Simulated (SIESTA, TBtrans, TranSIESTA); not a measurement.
# two K(100) faces with their outer planes 3.2 Å apart: electron transport, part 4 of 5

How does two K(100) faces with their outer planes 3.2 Å apart carry current as the voltage rises? The current runs along the third cell vector; the first and last atoms are layers of the leads.

SIESTA 5.4.2, TranSIESTA 5.4.2 and TBtrans 5.4.2; PBEsol, numerical atomic orbitals (SZP), PseudoDojo norm-conserving files converted to PSML; Green functions with half-infinite leads (the session's first sound run).

So far, transmission at the Fermi level: step 4 (transmission at zero bias, case first run) 1.14; step 6 (bias 0.25 V) 1.06; step 8 (bias 0.5 V) 0.981; step 10 (bias 0.75 V) 0.922; step 11 (bias 1 V) 0.868.

**12. Transmission and current under bias, case first run, bias 1.25 V**

Level of this step: PBEsol, numerical atomic orbitals (SZP), PseudoDojo norm-conserving files converted to PSML; open system by non-equilibrium Green functions (TBtrans).

The self-consistent run for this step, of the same form as before, is left out; it ended after 16 cycles with 0.0092 electron out of balance.

TBT.fdf

```
TS.Voltage 1.25 eV
%block TBT.k
  10 0 0 0.0
  0 10 0 0.0
  0 0 1 0.0
%endblock TBT.k
%block TBT.Contour.line
  from -1.02 eV to 1.02 eV
  delta 0.04 eV
  method mid-rule
%endblock TBT.Contour.line
TBT.T.Bulk true
TBT.DOS.Gf true
TBT.T.Eig 0
TBT.Elecs.Eta 0.0001 eV
%include DEV.fdf
```

Launch:

```bash
$ OMP_NUM_THREADS=1 mpirun -n 4 tbtrans TBT.fdf > main.tbt1.25.out
```

What it wrote:

```text
[set-up: chosen lines alone; mixer, timer, moment and ruler lines and repeats of a warning are left out throughout]
                           *  WELCOME TO TBtrans  *
reinit: Reading from file TBT.fdf
reinit: System Label: DEV
tbt: Number of transport k-points = 52
tbt: Electronic temperature (reference)             =  300.0000 K
tbt: Voltage                                        =    1.2500 Volts
tbt:           >> Electrodes <<
tbt: >> Left
tbt:   Chemical shift                               =    0.625000 eV
tbt:   Electronic temperature                       =  300.000000 K
[...]
tbt:   Chemical shift                               =   -0.625000 eV
tbt:   Electronic temperature                       =  300.000000 K
tbt:   Electrode self-energy imaginary Eta          =  0.1000E-03 eV
ts:              >> TBtrans contour <<
 Left principal cell is perfect!
 Right principal cell is perfect!
Region (4): [A]-device
  [ 5 -- 8 ]
  [ 1 -- 4 ]
  [ 5 -- 8 ]
  [ 9 -- 12 ]
  [ 5 -- 8 ]
Region (2): [TRI] device region
tbt: [memory] sum of electrode and sparse: 594.500 kB
tbt: Estimated file size of DEV.TBT.nc: 1.006 MB
[...]
Currents (ensure entire Fermi function window):
Left -> Right, V [V] / I [A]:  1.25000     V / 0.342010E-04 A
Left -> Right, V [V] / P [W]:  1.25000     V / -.193633E-04 W
```

Wall time 4.9 s (4 MPI ranks of Arm Neoverse V1, shared host); peak memory 0.2 GiB.

One spin; bias 1.25 V. Table of transmission by energy, zero at the mean Fermi level:

| energy (eV) | transmission |
| --- | --- |
| -1.000 | 0.245 |
| -0.920 | 0.311 |
| -0.880 | 0.325 |
| -0.800 | 0.359 |
| -0.720 | 0.405 |
| -0.640 | 0.421 |
| -0.600 | 0.445 |
| -0.520 | 0.508 |
| -0.440 | 0.559 |
| -0.360 | 0.618 |
| -0.320 | 0.636 |
| -0.240 | 0.656 |
| -0.160 | 0.667 |
| -0.120 | 0.671 |
| -0.040 | 0.778 |
| 0.000 | 0.781 |
| 0.040 | 0.746 |
| 0.120 | 0.705 |
| 0.160 | 0.756 |
| 0.240 | 0.775 |
| 0.320 | 0.872 |
| 0.360 | 0.868 |
| 0.440 | 0.856 |
| 0.520 | 0.795 |
| 0.600 | 0.869 |
| 0.640 | 0.956 |
| 0.720 | 1.06 |
| 0.800 | 1.16 |
| 0.880 | 1.15 |
| 0.920 | 1.20 |
| 1.000 | 1.19 |

The current is 68.4 μA for both spins, so I/V is 0.706 G0. TBtrans prints one spin, half of that.

**13. Transmission and current under bias, case first run, bias 1.5 V**

The self-consistent run for this step, of the same form as before, is left out; it ended after 19 cycles with 0.020 electron out of balance.

TBT.fdf: that of step 12 with these lines changed.

```diff
@@ -1,2 +1,2 @@
-TS.Voltage 1.25 eV
+TS.Voltage 1.5 eV
 %block TBT.k
```

Launch:

```bash
$ OMP_NUM_THREADS=1 mpirun -n 4 tbtrans TBT.fdf > main.tbt1.5.out
```

What it wrote:

```text
[set-up: chosen lines alone; mixer, timer, moment and ruler lines and repeats of a warning are left out throughout]
                           *  WELCOME TO TBtrans  *
reinit: Reading from file TBT.fdf
reinit: System Label: DEV
tbt: Number of transport k-points = 52
tbt: Electronic temperature (reference)             =  300.0000 K
tbt: Voltage                                        =    1.5000 Volts
tbt:           >> Electrodes <<
tbt: >> Left
tbt:   Chemical shift                               =    0.750000 eV
tbt:   Electronic temperature                       =  300.000000 K
[...]
tbt:   Chemical shift                               =   -0.750000 eV
tbt:   Electronic temperature                       =  300.000000 K
tbt:   Electrode self-energy imaginary Eta          =  0.1000E-03 eV
ts:              >> TBtrans contour <<
 Left principal cell is perfect!
 Right principal cell is perfect!
Region (4): [A]-device
  [ 5 -- 8 ]
  [ 1 -- 4 ]
  [ 5 -- 8 ]
  [ 9 -- 12 ]
  [ 5 -- 8 ]
Region (2): [TRI] device region
tbt: [memory] sum of electrode and sparse: 594.500 kB
tbt: Estimated file size of DEV.TBT.nc: 1.006 MB
[...]
Currents (ensure entire Fermi function window):
Left -> Right, V [V] / I [A]:  1.50000     V / 0.383828E-04 A
Left -> Right, V [V] / P [W]:  1.50000     V / -.243534E-04 W
```

It took 4.8 s on 4 MPI ranks; peak memory 0.2 GiB.

One spin; bias 1.5 V. The transmission by energy, zero at the mean Fermi level:

| energy (eV) | transmission |
| --- | --- |
| -1.000 | 0.190 |
| -0.920 | 0.224 |
| -0.800 | 0.324 |
| -0.720 | 0.344 |
| -0.600 | 0.415 |
| -0.520 | 0.429 |
| -0.440 | 0.487 |
| -0.320 | 0.569 |
| -0.240 | 0.629 |
| -0.160 | 0.657 |
| -0.080 | 0.667 |
| -0.040 | 0.632 |
| 0.000 | 0.561 |
| 0.040 | 0.624 |
| 0.160 | 0.756 |
| 0.240 | 0.735 |
| 0.320 | 0.800 |
| 0.440 | 0.712 |
| 0.520 | 0.804 |
| 0.600 | 0.951 |
| 0.720 | 1.03 |
| 0.800 | 1.06 |
| 0.880 | 1.07 |
| 0.920 | 1.03 |
| 1.000 | 1.01 |

The current is 76.8 μA for both spins, so I/V is 0.661 G0. TBtrans prints one spin, half of that.

**14. The I-V curve, case first run**

This step: PBEsol, numerical atomic orbitals (SZP), PseudoDojo norm-conserving files converted to PSML; open system by non-equilibrium Green functions (SIESTA post-processed).

The currents of all voltages are gathered, beside the estimate that a fixed zero-bias T(E) would give.

Current through one cell, both spins against bias:

| bias (V) | self-consistent (μA) | from the zero-bias transmission (μA) |
| --- | --- | --- |
| 0.000 | 0 | 0 |
| 0.250 | 21.1 | 21.8 |
| 0.500 | 39.3 | 43.7 |
| 0.750 | 52.3 | 65.6 |
| 1.000 | 61.9 | 87.6 |
| 1.250 | 68.4 | 109 |
| 1.500 | 76.8 | 130 |

**15. The open system under bias, case bias reversed, bias -0.25 V**

This step: PBEsol, numerical atomic orbitals (SZP), PseudoDojo norm-conserving files converted to PSML; open system by non-equilibrium Green functions (TranSIESTA 5.4.2).

The bias is reversed, starting again from a zero-bias density: -0.25 V.

DEV.fdf

```
SystemLabel DEV
NumberOfAtoms 12
NumberOfSpecies 1
%block ChemicalSpeciesLabel
  1 19 K
%endblock ChemicalSpeciesLabel
LatticeConstant 1.0 Ang
%block LatticeVectors
  5.280000 0.000000 0.000000
  0.000000 5.280000 0.000000
  0.000000 0.000000 32.240000
%endblock LatticeVectors
AtomicCoordinatesFormat Ang
%block AtomicCoordinatesAndAtomicSpecies
  0.000000 0.000000 1.320000 1
  2.640000 2.640000 3.960000 1
  0.000000 0.000000 6.600000 1
  2.640000 2.640000 9.240000 1
  0.000000 0.000000 11.880000 1
  2.640000 2.640000 14.520000 1
  0.000000 0.000000 17.720000 1
  2.640000 2.640000 20.360000 1
  0.000000 0.000000 23.000000 1
  2.640000 2.640000 25.640000 1
  0.000000 0.000000 28.280000 1
  2.640000 2.640000 30.920000 1
%endblock AtomicCoordinatesAndAtomicSpecies
XC.Functional GGA
XC.Authors PBEsol
PAO.BasisSize SZP
PAO.EnergyShift 0.01 Ry
PAO.SplitNorm 0.15
Mesh.Cutoff 300 Ry
ElectronicTemperature 300 K
Spin non-polarized
MaxSCFIterations 120
SCF.MustConverge true
SCF.DM.Tolerance 0.002
SCF.H.Tolerance 0.03 eV
TS.SCF.DM.Tolerance 0.0001
TS.SCF.H.Tolerance 3.675e-04 Ry
SCF.Mixer.Method Pulay
SCF.Mixer.Weight 0.05
SCF.Mixer.History 4
WriteMullikenPop 1
%block kgrid.MonkhorstPack
  6 0 0 0.0
  0 6 0 0.0
  0 0 2 0.0
%endblock kgrid.MonkhorstPack
%block TS.Elecs
  Left
  Right
%endblock TS.Elecs
%block TS.Elec.Left
  HS ELEC.TSHS
  DM-init bulk
  chemical-potential Left
  semi-inf-direction -A3
  electrode-position 1
  bulk true
  Eta 0.0001 eV
  Out-of-core true
  tbt.Out-of-core false
%endblock TS.Elec.Left
%block TS.Elec.Right
  HS ELEC.TSHS
  DM-init bulk
  chemical-potential Right
  semi-inf-direction +A3
  electrode-position end -1
  bulk true
  Eta 0.0001 eV
  Out-of-core true
  tbt.Out-of-core false
%endblock TS.Elec.Right
%block TS.ChemPots
  Left
  Right
%endblock TS.ChemPots
%block TS.ChemPot.Left
  mu V/2
  contour.eq
    begin
      C-Left
      T-Left
    end
%endblock TS.ChemPot.Left
%block TS.Contour.C-Left
  part circle
  from -60.0 eV + V/2 to -10 kT + V/2
  points 40
  method g-legendre
%endblock TS.Contour.C-Left
%block TS.Contour.T-Left
  part tail
  from prev to inf
  points 10
  method g-fermi
%endblock TS.Contour.T-Left
%block TS.ChemPot.Right
  mu -V/2
  contour.eq
    begin
      C-Right
      T-Right
    end
%endblock TS.ChemPot.Right
%block TS.Contour.C-Right
  part circle
  from -60.0 eV - V/2 to -10 kT - V/2
  points 40
  method g-legendre
%endblock TS.Contour.C-Right
%block TS.Contour.T-Right
  part tail
  from prev to inf
  points 10
  method g-fermi
%endblock TS.Contour.T-Right
TS.Elecs.Neglect.Principal true
TS.Contours.Eq.Pole 2.5 eV
%block TS.Contours.nEq
  neq
%endblock TS.Contours.nEq
%block TS.Contour.nEq.neq
  part line
  from -|V|/2 - 5 kT to |V|/2 + 5 kT
  delta 0.02 eV
  method mid-rule
%endblock TS.Contour.nEq.neq
Diag.ParallelOverK true
SaveElectrostaticPotential true
DM.UseSaveDM true
SolutionMethod transiesta
TS.Voltage -0.25 eV
TS.SCF.dQ.Converge false
TS.Contours.nEq.Eta 0.005 eV
```

Launch:

```bash
$ OMP_NUM_THREADS=1 mpirun -n 4 siesta DEV.fdf > reverse.scf-0.25.out
```

What it wrote:

```text
[...]
initatomlists: Number of atoms, orbitals, and projectors:     12    96   216
siesta: k-grid: Number of k-points = 46
ts: Voltage                                         =   -0.2500 Volts
Attempting to read DM, EDM from TSDE file... Succeeded...
InitMesh: MESH = 60 x 60 x 360 = 1296000
[...]
iscf     Eharris(eV)        E_KS(eV)     FreeEng(eV)     dDmax    Ef(eV) dHmax(eV)
[...]
ts-scf:   12   -12931.388053   -12931.389141   -12931.389141  0.000091 -2.801540  0.009054
ts-q:    35.749    35.734     0.262    35.734     0.257  0.177E-02
[...]
ts-scf:   14   -12931.382225   -12931.383610   -12931.383610  0.000307 -2.801540  0.001986
ts-q:    35.749    35.734     0.261    35.734     0.257  0.173E-02
ts-scf:   15   -12931.383245   -12931.383427   -12931.383427  0.000079 -2.801540  0.001748
[...]
SCF Convergence by DM+H criterion
max |DM_out - DM_in|         :     0.0000785303
max |H_out - H_in|      (eV) :     0.0017476485
     Q(TS) - Q(dev)          :     0.0017347081
SCF cycle converged after 15 iterations
Total charge                  [Q]  :    108.00173
Excess charge                [dQ]  :  1.73471E-03
siesta:         Total =   -9786.461914
siesta:         Fermi =      -2.801540
Job completed
```

Elapsed: 28 s, on 4 MPI ranks; peak memory 1 GiB.

Electrostatic, planar mean. Table of potential energy less that at 0 V, bias -0.25 V by z:

| z (Å) | potential energy less that at 0 V, bias -0.25 V (eV) |
| --- | --- |
| 0 | -0.125 |
| 1 | -0.127 |
| 2 | -0.129 |
| 3 | -0.131 |
| 4 | -0.134 |
| 5 | -0.136 |
| 6 | -0.138 |
| 7 | -0.141 |
| 8 | -0.142 |
| 9 | -0.135 |
| 10 | -0.116 |
| 11 | -0.0904 |
| 12 | -0.0678 |
| 13 | -0.0534 |
| 14 | -0.0435 |
| 15 | -0.0328 |
| 16 | -0.0178 |
| 17 | -0.00290 |
| 18 | 0.00576 |
| 19 | 0.0102 |
| 20 | 0.0205 |
| 21 | 0.0481 |
| 22 | 0.0890 |
| 23 | 0.122 |
| 24 | 0.136 |
| 25 | 0.137 |
| 26 | 0.136 |
| 27 | 0.135 |
| 28 | 0.133 |
| 29 | 0.132 |
| 30 | 0.130 |
| 31 | 0.128 |
| 32 | 0.126 |

The open region is not held to a fixed charge; it ends 0.0017 electron over neutrality, which is small. Over a third of the bias falls in the electrode layers or within 2 Å of them; a longer scattering region was not tried.

**16. Transmission and current under bias, case bias reversed, bias -0.25 V**

This step: PBEsol, numerical atomic orbitals (SZP), PseudoDojo norm-conserving files converted to PSML; open system by non-equilibrium Green functions (TBtrans 5.4.2).

TBT.fdf: that of step 13 with these lines changed.

```diff
@@ -1,2 +1,2 @@
-TS.Voltage 1.5 eV
+TS.Voltage -0.25 eV
 %block TBT.k
```

Launch:

```bash
$ OMP_NUM_THREADS=1 mpirun -n 4 tbtrans TBT.fdf > reverse.tbt-0.25.out
```

What it wrote:

```text
[set-up: chosen lines alone; mixer, timer, moment and ruler lines and repeats of a warning are left out throughout]
                           *  WELCOME TO TBtrans  *
reinit: Reading from file TBT.fdf
reinit: System Label: DEV
tbt: Number of transport k-points = 52
tbt: Electronic temperature (reference)             =  300.0000 K
tbt: Voltage                                        =   -0.2500 Volts
tbt:           >> Electrodes <<
tbt: >> Left
tbt:   Chemical shift                               =   -0.125000 eV
tbt:   Electronic temperature                       =  300.000000 K
[...]
tbt:   Chemical shift                               =    0.125000 eV
tbt:   Electronic temperature                       =  300.000000 K
tbt:   Electrode self-energy imaginary Eta          =  0.1000E-03 eV
ts:              >> TBtrans contour <<
 Left principal cell is perfect!
 Right principal cell is perfect!
Region (4): [A]-device
  [ 5 -- 8 ]
  [ 1 -- 4 ]
  [ 5 -- 8 ]
  [ 9 -- 12 ]
  [ 5 -- 8 ]
Region (2): [TRI] device region
tbt: [memory] sum of electrode and sparse: 594.500 kB
tbt: Estimated file size of DEV.TBT.nc: 1.006 MB
[...]
Currents (ensure entire Fermi function window):
Left -> Right, V [V] / I [A]: -.250000     V / -.105615E-04 A
Left -> Right, V [V] / P [W]: -.250000     V / -.137044E-05 W
```

Run time: 5 s. Hardware: 4 MPI ranks; peak memory 0.21 GiB.

One spin; bias -0.25 V. Table of transmission by energy, zero at the mean Fermi level:

| energy (eV) | transmission |
| --- | --- |
| -1.000 | 0.580 |
| -0.960 | 0.582 |
| -0.880 | 0.657 |
| -0.840 | 0.661 |
| -0.800 | 0.661 |
| -0.720 | 0.663 |
| -0.680 | 0.665 |
| -0.640 | 0.667 |
| -0.560 | 0.785 |
| -0.520 | 0.861 |
| -0.440 | 0.860 |
| -0.400 | 0.861 |
| -0.360 | 0.938 |
| -0.280 | 0.940 |
| -0.240 | 0.942 |
| -0.200 | 0.980 |
| -0.120 | 0.985 |
| -0.080 | 1.06 |
| -0.040 | 1.06 |
| 0.000 | 1.06 |
| 0.040 | 1.10 |
| 0.080 | 1.18 |
| 0.120 | 1.18 |
| 0.200 | 1.18 |
| 0.240 | 1.26 |
| 0.280 | 1.26 |
| 0.360 | 1.34 |
| 0.400 | 1.34 |
| 0.440 | 1.34 |
| 0.520 | 1.36 |
| 0.560 | 1.28 |
| 0.640 | 1.14 |
| 0.680 | 1.09 |
| 0.720 | 1.12 |
| 0.800 | 1.18 |
| 0.840 | 1.15 |
| 0.880 | 0.972 |
| 0.960 | 1.01 |
| 1.000 | 0.849 |

The current is -21.1 μA for both spins, so I/V is 1.09 G0. TBtrans prints one spin, half of that. By hand: Landauer's sum over the window from -0.125 to 0.125 eV: T at five even points is 0.985, 1.06, 1.06, 1.15, 1.18, Simpson's rule gives a mean of 1.09, and I ≈ 77.48 µS × 1.09 × -0.25 V = -21.2 μA, with sharp Fermi edges.

**17. Transmission and current under bias, case bias reversed, bias -0.5 V**

The self-consistent run for this step, of the same form as before, is left out; it ended after 16 cycles with 4.4e-4 electron out of balance.

TBT.fdf: that of step 16 with these lines changed.

```diff
@@ -1,2 +1,2 @@
-TS.Voltage -0.25 eV
+TS.Voltage -0.5 eV
 %block TBT.k
```

Launch:

```bash
$ OMP_NUM_THREADS=1 mpirun -n 4 tbtrans TBT.fdf > reverse.tbt-0.5.out
```

What it wrote:

```text
[set-up: chosen lines alone; mixer, timer, moment and ruler lines and repeats of a warning are left out throughout]
                           *  WELCOME TO TBtrans  *
reinit: Reading from file TBT.fdf
reinit: System Label: DEV
tbt: Number of transport k-points = 52
tbt: Electronic temperature (reference)             =  300.0000 K
tbt: Voltage                                        =   -0.5000 Volts
tbt:           >> Electrodes <<
tbt: >> Left
tbt:   Chemical shift                               =   -0.250000 eV
tbt:   Electronic temperature                       =  300.000000 K
[...]
tbt:   Chemical shift                               =    0.250000 eV
tbt:   Electronic temperature                       =  300.000000 K
tbt:   Electrode self-energy imaginary Eta          =  0.1000E-03 eV
ts:              >> TBtrans contour <<
 Left principal cell is perfect!
 Right principal cell is perfect!
Region (4): [A]-device
  [ 5 -- 8 ]
  [ 1 -- 4 ]
  [ 5 -- 8 ]
  [ 9 -- 12 ]
  [ 5 -- 8 ]
Region (2): [TRI] device region
tbt: [memory] sum of electrode and sparse: 594.500 kB
tbt: Estimated file size of DEV.TBT.nc: 1.006 MB
[...]
Currents (ensure entire Fermi function window):
Left -> Right, V [V] / I [A]: -.500000     V / -.196635E-04 A
Left -> Right, V [V] / P [W]: -.500000     V / -.515666E-05 W
```

The job ended after 4.9 s (4 MPI ranks; peak memory 0.21 GiB).

One spin; bias -0.5 V. The transmission by energy, zero at the mean Fermi level:

| energy (eV) | transmission |
| --- | --- |
| -1.000 | 0.447 |
| -0.920 | 0.530 |
| -0.800 | 0.575 |
| -0.720 | 0.650 |
| -0.600 | 0.659 |
| -0.520 | 0.665 |
| -0.440 | 0.773 |
| -0.320 | 0.852 |
| -0.240 | 0.922 |
| -0.160 | 0.933 |
| -0.040 | 0.977 |
| 0.000 | 0.981 |
| 0.040 | 1.05 |
| 0.160 | 1.09 |
| 0.240 | 1.17 |
| 0.320 | 1.17 |
| 0.360 | 1.22 |
| 0.440 | 1.18 |
| 0.520 | 1.06 |
| 0.600 | 1.06 |
| 0.720 | 1.21 |
| 0.800 | 1.11 |
| 0.920 | 0.834 |
| 1.000 | 0.894 |

The current is -39.3 μA for both spins, so I/V is 1.02 G0. TBtrans prints one spin, half of that. By hand: Landauer's sum over the window from -0.25 to 0.25 eV: T at five even points is 0.905, 0.936, 0.981, 1.06, 1.17, Simpson's rule gives a mean of 1.00, and I ≈ 77.48 µS × 1.00 × -0.5 V = -38.9 μA, with sharp Fermi edges.

**18. Self-consistent junction under bias, case bias reversed, bias -0.75 V**

This step: PBEsol, numerical atomic orbitals (SZP), PseudoDojo norm-conserving files converted to PSML; open system by non-equilibrium Green functions (TranSIESTA 5.4.2).

The bias moves on to -0.75 V from the last converged density.

DEV.fdf: that of step 15 with these lines changed.

```diff
@@ -135,3 +135,3 @@
 SolutionMethod transiesta
-TS.Voltage -0.25 eV
+TS.Voltage -0.75 eV
 TS.SCF.dQ.Converge false
```

Launch:

```bash
$ OMP_NUM_THREADS=1 mpirun -n 4 siesta DEV.fdf > reverse.scf-0.75.out
```

What it wrote:

```text
[...]
initatomlists: Number of atoms, orbitals, and projectors:     12    96   216
siesta: k-grid: Number of k-points = 46
ts: Voltage                                         =   -0.7500 Volts
Attempting to read DM, EDM from TSDE file... Succeeded...
InitMesh: MESH = 60 x 60 x 360 = 1296000
[...]
iscf     Eharris(eV)        E_KS(eV)     FreeEng(eV)     dDmax    Ef(eV) dHmax(eV)
[...]
ts-scf:   10   -12931.479398   -12931.505912   -12931.505912  0.001514 -2.801540  0.012593
ts-q:    35.813    35.734     0.244    35.734     0.207 -0.197E-02
[...]
ts-scf:   12   -12931.498908   -12931.501455   -12931.501455  0.000141 -2.801540  0.004660
ts-q:    35.813    35.734     0.244    35.734     0.207 -0.227E-02
ts-scf:   13   -12931.500942   -12931.501193   -12931.501193  0.000072 -2.801540  0.003151
[...]
SCF Convergence by DM+H criterion
max |DM_out - DM_in|         :     0.0000722470
max |H_out - H_in|      (eV) :     0.0031507204
     Q(TS) - Q(dev)          :    -0.0022717320
SCF cycle converged after 13 iterations
Total charge                  [Q]  :    107.99773
Excess charge                [dQ]  : -2.27173E-03
siesta:         Total =   -9786.579680
siesta:         Fermi =      -2.801540
Job completed
```

The job ended after 28 s (4 MPI ranks; peak memory 1 GiB).

Electrostatic, planar mean. Table of potential energy less that at 0 V, bias -0.75 V by z:

| z (Å) | potential energy less that at 0 V, bias -0.75 V (eV) |
| --- | --- |
| 0 | -0.375 |
| 2 | -0.383 |
| 4 | -0.394 |
| 6 | -0.409 |
| 8 | -0.424 |
| 10 | -0.366 |
| 12 | -0.247 |
| 14 | -0.156 |
| 16 | -0.0952 |
| 18 | -0.0901 |
| 20 | -0.109 |
| 22 | 0.156 |
| 24 | 0.361 |
| 26 | 0.378 |
| 28 | 0.382 |
| 30 | 0.382 |
| 32 | 0.378 |

The open region is not held to a fixed charge; it ends 0.0023 electron under neutrality, which is small. Over a third of the bias falls in the electrode layers or within 2 Å of them; a longer scattering region was not tried.

(Part 4 of 5 ends here.)

[Logs are printed without paths, hosts, clocks, repeated set-up lines and the standing remarks that a program may print on its own settings, such as how far it seeks lower states.]

[Hosts, paths, dates, database ids (printed as entryN), source tags and the programs' standing remarks are cut or masked in the printed files.]

[The hand estimate by Mott's formula is printed only where it lies within 25 % of the full integral.]
